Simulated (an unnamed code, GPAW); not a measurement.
# BaS (110), 5 units: simulated STM images

Aim: Tersoff-Hamann images of BaS (110), 5 units at several biases.

Program: GPAW 26.7.0 and the unnamed code. Level of theory: unnamed-code plane waves; layer without images along its normal, relaxation of atoms and in-plane cell, in the first sound run; inputs show where later runs differ. Results are calculated unless marked as measured.

### Step 1. Starting point

The cell holds 10 atoms: 5 Ba and 5 S. Its edges and angles: a = 4.518 Å, b = 6.390 Å, c = 27.037 Å, α = 90.0°, β = 90.0°, γ = 90.0°. It derives from BaS (rocksalt BaS). Vacuum lies along c.

### Step 2. Relaxing the atoms

The atoms are relaxed first, since the surface dipole, and with it the work function, follows the positions of the outer layers.

input.yaml reads:

```yaml
crystal:
  lattice:
    - [4.51841233, 0.0, 0.0]
    - [0.0, 6.39, 0.0]
    - [0.0, 0.0, 27.0368246636]
  atoms:
    - { symbol: Ba, position: [0.5, 0.5, 0.3328793271] }
    - { symbol: S, position: [0.5, 0.0, 0.3328793271] }
    - { symbol: Ba, position: [0.0, 0.0, 0.4164396635] }
    - { symbol: S, position: [0.0, 0.5, 0.4164396635] }
    - { symbol: Ba, position: [0.5, 0.5, 0.5] }
    - { symbol: S, position: [0.5, 0.0, 0.5] }
    - { symbol: Ba, position: [0.0, 0.0, 0.5835603365] }
    - { symbol: S, position: [0.0, 0.5, 0.5835603365] }
    - { symbol: Ba, position: [0.5, 0.5, 0.6671206729] }
    - { symbol: S, position: [0.5, 0.0, 0.6671206729] }
  periodic: [true, true, false]
kpoints:
  mp_grid: { grid: [6, 5, 1] }
hamiltonian:
  xc: pbe
scf:
  occupations: { method: fermi_dirac, width: 0.05 }
relax:
  f_tol: 0.01
  max_steps: 90
  cell: {}
```

The run is started by

```console
$ dft run input.yaml --threads 4 --pin off --max-ram 8192MiB --backend cpu --events-out ev --progress --plain --runs-dir out
```

Numbers of over 12 decimals in the logs are rounded to 6 here.

The log of the run:

```text
Warning: crystal.periodic: the lattice vector that does not repeat stood 0.000° off the slab's normal, 27.037 Å along it as the deck builds it. The run solves the slab on a vector along the normal, 41.874 Å long, with every atom where it was (on the deck's vector they left 18.00 Å outside them, and the widest stretch free of ions among them is 2.26 Å). A fractional position that the run reports is one of the run's ce [...]
crystal.periodic: the lattice vector that does not repeat stood 0.000° off the slab's normal, 27.037 Å along it as the deck builds it. The run solves the slab on a vector along the normal, 41.874 Å long, with every atom where it was (on the deck's vector they left 18.00 Å outside them, and the widest stretch free of ions among them is 2.26 Å). A fractional position that the run reports is one of the run's cell, which [...]
Engine: dft, x86_64-unknown-linux-gnu
Pseudopotentials: kind: paw
Pseudopotential: Ba, paw, valence charge 10, recommended cutoff 420 eV (normal), Ba.paw
Pseudopotential: S, paw, valence charge 6, recommended cutoff 420 eV (normal), S.paw
Functional definition: PBE
  parameter kappa = 0.804
  parameter beta = 0.066725
  exchange = pbe_x(kappa = kappa, mu = beta*pi^2/3)
  correlation = pbe_c(beta = beta)
Crystal: 10 atoms, lattice volume = 1209.003 Å³
Basis set: ecut = 420 eV, 23637 PW (Γ), exchange–correlation on 64×90×576 points (8 copies of the dense FFT grid, shifted against one another)
Bands: 50, of which v1, the nominal top of the filled ones, is band 40 counted from 1 (39 counted from 0)
Symmetry: 8 space group operations
Space group: Pmmm (ITA 47), of the structure as read, at distance tolerance 1.1e-4 Å
k-points: 12 of 30
Non-local potential: Ba, projectors of the file, l = 0: 3, l = 1: 2, l = 2: 2, l = 3: 2
Non-local potential: S, projectors of the file, l = 0: 2, l = 1: 2, l = 2: 2
PAW form: soft (Blöchl's): semilocal exchange-correlation on the pseudo side does not see the compensation charge
PAW one-centre angular grid: Ba, 194 points (default); XC on 64 Gauss nodes
PAW one-centre angular grid: S, 110 points (default); XC on 64 Gauss nodes
Initial density: superposition of atomic densities (neutral atoms: chi_scale 0, normalization atom), corrected by the library's trained network
Initial wavefunctions: pseudopotential atomic-orbital guess
Functional: x = pbe(κ = 0.804, μ = 0.219515), c = pbe(β = 0.066725)
SCF iter   1: F=—  HF=-34276.739489 eV  |F-HF|=—  |Δ(HF+E_count)|=         —  Δρ=7.63e-4  dr2=2.75e-2  ethr=1.77e-3  ⟨swp⟩=21.8  Hψ=5673  notcnv=0  defer=4
preconditioner: auto → Resta (q_TF=auto, 1.735 Å⁻¹)  ε∞=1.7  [insulator: Δε(μ)=1.633 eV  Ē_g=10.384 eV  σ=0.050 eV  W_gap=1.00  n_scr=106 (ndim 8)  ℏωp=8.9 eV  f_vac=0.687  D(μ)=0.00/eV (n_scr^D=0)  ε∞_Penn≈1.7  vacuum switching on, ρ_ref=7.8e-3 e/Å³]
SCF iter   2: F=—  HF=-34276.738902 eV  |F-HF|=—  |Δ(HF+E_count)|=   5.86e-4  Δρ=4.18e-4  dr2=4.86e-3  ethr=3.44e-5  ⟨swp⟩=3.8  Hψ=1447  notcnv=0  defer=31
SCF iter   3: F=—  HF=-34276.738986 eV  |F-HF|=—  |Δ(HF+E_count)|=   8.30e-5  Δρ=1.42e-4  dr2=6.58e-4  ethr=6.08e-6  ⟨swp⟩=3.2  Hψ=1108  notcnv=0  defer=31
SCF iter   4: F=—  HF=-34276.739584 eV  |F-HF|=—  |Δ(HF+E_count)|=   5.98e-4  Δρ=6.39e-5  dr2=1.57e-4  ethr=8.22e-7  ⟨swp⟩=2.7  Hψ=1122  notcnv=0  defer=31
SCF iter   5: F=—  HF=-34276.739656 eV  |F-HF|=—  |Δ(HF+E_count)|=   7.22e-5  Δρ=2.24e-5  dr2=7.68e-6  ethr=1.96e-7  ⟨swp⟩=3.0  Hψ=928  notcnv=0  defer=31
SCF iter   6: F=—  HF=-34276.740121 eV  |F-HF|=—  |Δ(HF+E_count)|=   4.65e-4  Δρ=6.24e-6  dr2=5.61e-7  ethr=9.59e-9  ⟨swp⟩=2.6  Hψ=1161  notcnv=0  defer=31
SCF iter   7: F=-34276.740121 eV  HF=-34276.740121 eV  |F-HF|=6.79e-8  |Δ(HF+E_count)|=   2.59e-7  Δρ=2.01e-6  dr2=5.05e-8  ethr=1.25e-10  ⟨swp⟩=6.8  Hψ=2772  notcnv=0
SCF 1 converged in 7 iterations: F = -34276.740121 eV  dr2 = 5.05e-8
  greatest PAW one-centre occupation: 0.955 electrons in one spin orbital (limit 2), on the Ba atom at site 6 (counted from 0), in its partial waves of l = 0
relax step   1: F+E_penalty+E_count = -34276.74012113 eV  Δ(F+E_penalty+E_count) = +0.000e0 eV  max|allowed force component| = 5.206e-1 eV/Å  Δτ_max = 0.0000 Å  P = -1.355 N/m  Ω = 1209.003 Å³  fix = [c, alpha, beta]  reactions: c +0.000 N/m  (7 SCF iters, dr2 threshold 1.00e-7 eV, accepted)
Crystal: 10 atoms, lattice volume = 1204.106 Å³
Basis set: ecut = 420 eV, 23601 PW (Γ), exchange–correlation on 64×90×576 points (8 copies of the dense FFT grid, shifted against one another)
Initial density: handed on by an earlier stage of this run
Initial wavefunctions: those handed on with the density
iter 1 solved again at ethr=2.20e-4 eV; its pass at ethr=3.10e-3 eV (dr2=1.76e-1 eV) is discarded
SCF iter   1: F=—  HF=-34276.989275 eV  |F-HF|=—  |Δ(HF+E_count)|=         —  Δρ=2.53e-3  dr2=1.79e-1  ethr=2.20e-4  ⟨swp⟩=3.7  Hψ=4691  notcnv=0
preconditioner: auto → Resta (q_TF=auto, 1.736 Å⁻¹)  ε∞=1.7  [insulator: Δε(μ)=1.871 eV  Ē_g=10.600 eV  σ=0.050 eV  W_gap=1.00  n_scr=110 (ndim 8)  ℏωp=9.0 eV  f_vac=0.698  D(μ)=0.00/eV (n_scr^D=0)  ε∞_Penn≈1.7  vacuum switching on, ρ_ref=8.1e-3 e/Å³]
SCF iter   2: F=—  HF=-34276.965057 eV  |F-HF|=—  |Δ(HF+E_count)|=   2.42e-2  Δρ=1.10e-3  dr2=1.58e-2  ethr=2.20e-4  ⟨swp⟩=4.9  Hψ=1186  notcnv=0
SCF iter   3: F=—  HF=-34276.978438 eV  |F-HF|=—  |Δ(HF+E_count)|=   1.34e-2  Δρ=4.66e-4  dr2=3.48e-3  ethr=1.97e-5  ⟨swp⟩=4.2  Hψ=1397  notcnv=0
SCF iter   4: F=—  HF=-34276.984659 eV  |F-HF|=—  |Δ(HF+E_count)|=   6.22e-3  Δρ=1.60e-4  dr2=1.42e-3  ethr=4.35e-6  ⟨swp⟩=4.2  Hψ=1318  notcnv=0
SCF iter   5: F=—  HF=-34276.984606 eV  |F-HF|=—  |Δ(HF+E_count)|=   5.27e-5  Δρ=5.15e-5  dr2=6.87e-5  ethr=1.77e-6  ⟨swp⟩=2.7  Hψ=982  notcnv=0  defer=1
SCF iter   6: F=—  HF=-34276.985038 eV  |F-HF|=—  |Δ(HF+E_count)|=   4.32e-4  Δρ=1.86e-5  dr2=8.86e-6  ethr=8.59e-8  ⟨swp⟩=3.2  Hψ=1238  notcnv=0  defer=1
SCF iter   7: F=-34276.985039 eV  HF=-34276.985038 eV  |F-HF|=3.16e-7  |Δ(HF+E_count)|=   5.66e-7  Δρ=4.92e-6  dr2=4.71e-7  ethr=1.25e-9  ⟨swp⟩=4.8  Hψ=3157  notcnv=0
SCF 2 converged in 7 iterations: F = -34276.985039 eV  dr2 = 4.71e-7
relax step   2: F+E_penalty+E_count = -34276.98503870 eV  Δ(F+E_penalty+E_count) = -2.449e-1 eV  max|allowed force component| = 2.599e-1 eV/Å  Δτ_max = 0.1913 Å  P = +0.632 N/m  Ω = 1204.106 Å³  energy of the carried Pulay correction = +1.229e-5 eV  fix = [c, alpha, beta]  reactions: c +0.000 N/m  (7 SCF iters, dr2 threshold 1.00e-6 eV, accepted)
Crystal: 10 atoms, lattice volume = 1213.303 Å³
Basis set: ecut = 420 eV, 23713 PW (Γ), exchange–correlation on 64×90×576 points (8 copies of the dense FFT grid, shifted against one another)
iter 1 solved again at ethr=4.03e-5 eV; its pass at ethr=3.10e-3 eV (dr2=3.22e-2 eV) is discarded
SCF iter   1: F=—  HF=-34277.032635 eV  |F-HF|=—  |Δ(HF+E_count)|=         —  Δρ=9.20e-4  dr2=3.33e-2  ethr=4.03e-5  ⟨swp⟩=3.2  Hψ=4292  notcnv=0
preconditioner: auto → Resta (q_TF=auto, 1.734 Å⁻¹)  ε∞=1.7  [insulator: Δε(μ)=1.921 eV  Ē_g=10.492 eV  σ=0.050 eV  W_gap=1.00  n_scr=110 (ndim 8)  ℏωp=8.9 eV  f_vac=0.692  D(μ)=0.00/eV (n_scr^D=0)  ε∞_Penn≈1.7  vacuum switching on, ρ_ref=8.0e-3 e/Å³]
SCF iter   2: F=—  HF=-34277.025003 eV  |F-HF|=—  |Δ(HF+E_count)|=   7.63e-3  Δρ=4.75e-4  dr2=3.56e-3  ethr=4.03e-5  ⟨swp⟩=3.7  Hψ=985  notcnv=0
SCF iter   3: F=—  HF=-34277.025096 eV  |F-HF|=—  |Δ(HF+E_count)|=   9.33e-5  Δρ=1.76e-4  dr2=6.97e-4  ethr=4.45e-6  ⟨swp⟩=3.0  Hψ=1119  notcnv=0  defer=1
SCF iter   4: F=—  HF=-34277.025646 eV  |F-HF|=—  |Δ(HF+E_count)|=   5.50e-4  Δρ=7.09e-5  dr2=2.25e-4  ethr=8.72e-7  ⟨swp⟩=3.1  Hψ=1053  notcnv=0  defer=1
SCF iter   5: F=—  HF=-34277.025630 eV  |F-HF|=—  |Δ(HF+E_count)|=   1.52e-5  Δρ=2.44e-5  dr2=7.69e-6  ethr=2.82e-7  ⟨swp⟩=2.7  Hψ=860  notcnv=0  defer=1
SCF iter   6: F=—  HF=-34277.025635 eV  |F-HF|=—  |Δ(HF+E_count)|=   5.04e-6  Δρ=9.15e-6  dr2=1.17e-6  ethr=1.25e-9  ⟨swp⟩=6.9  Hψ=2969  notcnv=0
SCF iter   7: F=-34277.025636 eV  HF=-34277.025636 eV  |F-HF|=6.44e-8  |Δ(HF+E_count)|=   5.69e-7  Δρ=2.48e-6  dr2=7.93e-8  ethr=1.25e-9  ⟨swp⟩=5.2  Hψ=2215  notcnv=0
SCF 3 converged in 7 iterations: F = -34277.025636 eV  dr2 = 7.93e-8
relax step   3: F+E_penalty+E_count = -34277.02563608 eV  Δ(F+E_penalty+E_count) = -4.060e-2 eV  max|allowed force component| = 2.713e-2 eV/Å  Δτ_max = 0.0596 Å  P = +0.209 N/m  Ω = 1213.303 Å³  energy of the carried Pulay correction = -1.075e-5 eV  fix = [c, alpha, beta]  reactions: c +0.000 N/m  (7 SCF iters, dr2 threshold 1.00e-6 eV, accepted)
[...]
relax step   4: F+E_penalty+E_count = -34277.02873374 eV  Δ(F+E_penalty+E_count) = -3.098e-3 eV  max|allowed force component| = 1.129e-2 eV/Å  Δτ_max = 0.0179 Å  P = +0.082 N/m  Ω = 1218.992 Å³  energy of the carried Pulay correction = -2.492e-5 eV  fix = [c, alpha, beta]  reactions: c +0.000 N/m  (6 SCF iters, dr2 threshold 1.56e-7 eV, accepted)
[...]
relax step   5: F+E_penalty+E_count = -34277.02904134 eV  Δ(F+E_penalty+E_count) = -3.076e-4 eV  max|allowed force component| = 2.042e-2 eV/Å  Δτ_max = 0.0076 Å  P = -0.066 N/m  Ω = 1223.883 Å³  energy of the carried Pulay correction = -3.705e-5 eV  fix = [c, alpha, beta]  reactions: c -0.000 N/m  (6 SCF iters, dr2 threshold 2.36e-8 eV, accepted)
[...]
relax step   6: F+E_penalty+E_count = -34277.02929418 eV  Δ(F+E_penalty+E_count) = -2.528e-4 eV  max|allowed force component| = 5.956e-4 eV/Å  Δτ_max = 0.0072 Å  P = -0.006 N/m  Ω = 1222.559 Å³  energy of the carried Pulay correction = -3.377e-5 eV  fix = [c, alpha, beta]  reactions: c -0.000 N/m  (6 SCF iters, dr2 threshold 2.61e-8 eV, accepted)
Initial wavefunctions: pseudopotential atomic-orbital guess (no wavefunctions were taken with the density)
iter 1 solved again at ethr=9.38e-8 eV; its pass at ethr=3.10e-3 eV (dr2=7.50e-5 eV) is discarded
SCF iter   1: F=—  HF=-34277.028811 eV  |F-HF|=—  |Δ(HF+E_count)|=         —  Δρ=4.82e-6  dr2=3.67e-8  ethr=9.38e-8  ⟨swp⟩=6.6  Hψ=8252  notcnv=0
preconditioner: auto → Resta (q_TF=auto, 1.732 Å⁻¹)  ε∞=1.7  [insulator: Δε(μ)=1.952 eV  Ē_g=10.470 eV  σ=0.050 eV  W_gap=1.00  n_scr=110 (ndim 8)  ℏωp=8.9 eV  f_vac=0.696  D(μ)=0.00/eV (n_scr^D=0)  ε∞_Penn≈1.7  vacuum switching on, ρ_ref=8.0e-3 e/Å³]
SCF iter   2: F=—  HF=-34277.029350 eV  |F-HF|=—  |Δ(HF+E_count)|=   5.39e-4  Δρ=2.54e-6  dr2=1.22e-8  ethr=4.59e-11  ⟨swp⟩=4.4  Hψ=1842  notcnv=0
SCF iter   3: F=—  HF=-34277.029354 eV  |F-HF|=—  |Δ(HF+E_count)|=   3.73e-6  Δρ=1.12e-6  dr2=2.13e-9  ethr=1.53e-11  ⟨swp⟩=3.2  Hψ=1273  notcnv=0
SCF iter   4: F=—  HF=-34277.029355 eV  |F-HF|=—  |Δ(HF+E_count)|=   1.57e-6  Δρ=1.05e-7  dr2=2.96e-10  ethr=2.66e-12  ⟨swp⟩=3.1  Hψ=1132  notcnv=0
SCF iter   5: F=—  HF=-34277.029355 eV  |F-HF|=—  |Δ(HF+E_count)|=   6.90e-9  Δρ=5.31e-8  dr2=6.58e-11  ethr=1.00e-12  ⟨swp⟩=3.2  Hψ=1053  notcnv=0
SCF iter   6: F=-34277.029355 eV  HF=-34277.029355 eV  |F-HF|=4.03e-9  |Δ(HF+E_count)|=   3.10e-9  Δρ=2.43e-8  dr2=5.15e-12  ethr=1.00e-12  ⟨swp⟩=8.2  Hψ=3401  notcnv=0
SCF 7 converged in 6 iterations: F = -34277.029355 eV  dr2 = 5.15e-12
relax step   7: F+E_penalty+E_count = -34277.02935540 eV  Δ(F+E_penalty+E_count) = -6.123e-5 eV  max|allowed force component| = 6.171e-4 eV/Å  Δτ_max = 0.0000 Å  P = -0.005 N/m  Ω = 1222.559 Å³  fix = [c, alpha, beta]  reactions: c -0.000 N/m  stress off target by 5.96e-3 N/m on what of the cell is left free  SCF on the basis re-selected at this cell (its energy is not comparable with the rows above)  (6 SCF iters)
basis re-selected at this cell: Δ(F+E_penalty+E_count) = -6.123e-5 eV, ΔP = +0.001 N/m vs the last step (what re-selecting the basis moved, of the pressure what is left beyond the Pulay correction that the steps carried, after the strain that the cell walked since its last selection, with what the two solves' SCF thresholds leave and, on support functions, any second-order correction that the steps lacked; it is no m [...]
SCF converged after 6 iterations
Free energy (F): -34277.029355 eV
Harris-Foulkes:  -34277.029355 eV  (|F-HF|=4.03e-9)
Internal energy: -34277.029355 eV  (E = F + TS)
E sigma→0 (E₀):  -34277.029355 eV
Fermi energy:    -2.832975 eV
--- Per-component energies (eV) ---
  E_band       = -1067.501972
  E_kinetic    = 1379.021436
  E_local      = -137118.861638  (includes V_loc(G=0)·N_el)
  E_nonlocal   = 426.021568
  E_hartree    = 67785.841973
  E_xc         = -1331.273823
  E_vxc        = -1121.892571  (∫ρ·V_xc dr)
  E_paw        = -29130.514368  (= ΣΔE_a)
  E_vpaw       = -203.474696  (= ΣTr[D̂ρ^β])
  E_aug_tail   = -0.000000  (compensation charges beyond the density's cutoff)
  E_ewald      = 63712.735496
  E_smearing   = -0.000000  (= −TS)
  E_closure    = -0.000000  (closes the sum)
  Σ components = -34277.029355   (vs F -34277.029355, Δ=0.00e0)
--- Forces (eV/Å), atoms counted from 1 ---
  atom   1  Ba     0.00000000     0.00000000    -0.00009922
  atom   2  S      0.00000000     0.00000000     0.00045598
  atom   3  Ba     0.00000000     0.00000000     0.00061706
  atom   4  S      0.00000000     0.00000000     0.00026644
  atom   5  Ba     0.00000000     0.00000000     0.00000000
  atom   6  S      0.00000000     0.00000000     0.00000000
  atom   7  Ba     0.00000000     0.00000000    -0.00061706
  atom   8  S      0.00000000     0.00000000    -0.00026644
  atom   9  Ba     0.00000000     0.00000000     0.00009922
  atom  10  S      0.00000000     0.00000000    -0.00045598
  max |Σ_I F_I| component: 5.42e-20 eV/Å
--- 2D stress c σ (N/m, compression-positive) ---
       -0.003593       0.000000      -0.000000
        0.000000      -0.005964      -0.000000
       -0.000000      -0.000000      -0.000000
  P = ½ c Tr σ = -0.0048 N/m
--- Relaxed structure (6 steps of the walk, 6 accepted, 1 SCFs on fresh bases) ---
  F+E_penalty+E_count = -34277.02935540 eV   max|allowed force component| = 6.171e-4 eV/Å   (the final SCF, on the basis selected at the relaxed cell)
  cell:  # Å, volume = 1222.5590 Å³
    - [4.686870, 0, 0]
    - [0, 6.229398, 0]
    - [0, 0, 41.873649]
  atoms:
    - { symbol: Ba, position: [0.500000, 0.500000, 0.218439] }
    - { symbol: S, position: [0.500000, 0, 0.218367] }
    - { symbol: Ba, position: [0, 0, 0.267283] }
    - { symbol: S, position: [0, 0.500000, 0.267051] }
    - { symbol: Ba, position: [0.500000, 0.500000, 0.322838] }
    - { symbol: S, position: [0.500000, 0, 0.322838] }
    - { symbol: Ba, position: [0, 0, 0.378393] }
    - { symbol: S, position: [0, 0.500000, 0.378625] }
    - { symbol: Ba, position: [0.500000, 0.500000, 0.427237] }
    - { symbol: S, position: [0.500000, 0, 0.427309] }
```

Wall time 48 s (4 threads of Intel Xeon 6975P-C (Granite Rapids), shared host); peak memory 2.2 GiB; 3 min of CPU time.

The steps of the relaxation:

```tsv
step	energy less that of the first step (eV)	largest force component (eV/Å)	volume (Å³)
1	0.0000	0.5206	1209.00
2	-0.2449	0.2599	1204.11
3	-0.2855	0.0271	1213.30
4	-0.2886	0.0113	1218.99
5	-0.2889	0.0204	1223.88
6	-0.2892	0.0006	1222.56
7*	-0.2892	0.0006	1222.56
```

Relaxation steps marked * repeat the geometry before them on a plane-wave basis chosen anew for their cell, so energy and pressure can jump there.

The run keeps the 8 symmetry operations that it works with, so distortions that break them were not tested.

```tsv
cell as run	before	after	change
a (Å)	4.518	4.687	+3.7 %
b (Å)	6.390	6.229	-2.5 %
```

The atoms that moved most (Å, along periodic axes as changes of fractional coordinates times the final cell, across vacuum about the mean position):

```tsv
atom	dx	dy	dz	length
Ba9	0.000	0.000	-0.147	0.147
Ba1	0.000	0.000	0.147	0.147
S2	0.000	0.000	0.144	0.144
S10	0.000	0.000	-0.144	0.144
S8	0.000	0.000	0.077	0.077
S4	0.000	0.000	-0.077	0.077
Ba7	0.000	0.000	0.067	0.067
Ba3	0.000	0.000	-0.067	0.067
```

This step gave:

```yaml
free_energy: -34277.0294 eV
gap_by_band_count: 1.952 eV
symmetry_operations: 8
```

The relaxation lowered the energy of the cell by 0.289 eV.

(Continued in part 2 of 4.)

[Logs are printed without paths, hosts, clocks, repeated set-up lines and the standing remarks that a program may print on its own settings, such as how far it seeks lower states.]

[Hosts, paths, dates, database ids (printed as entryN), source tags and the programs' standing remarks are cut or masked in the printed files.]
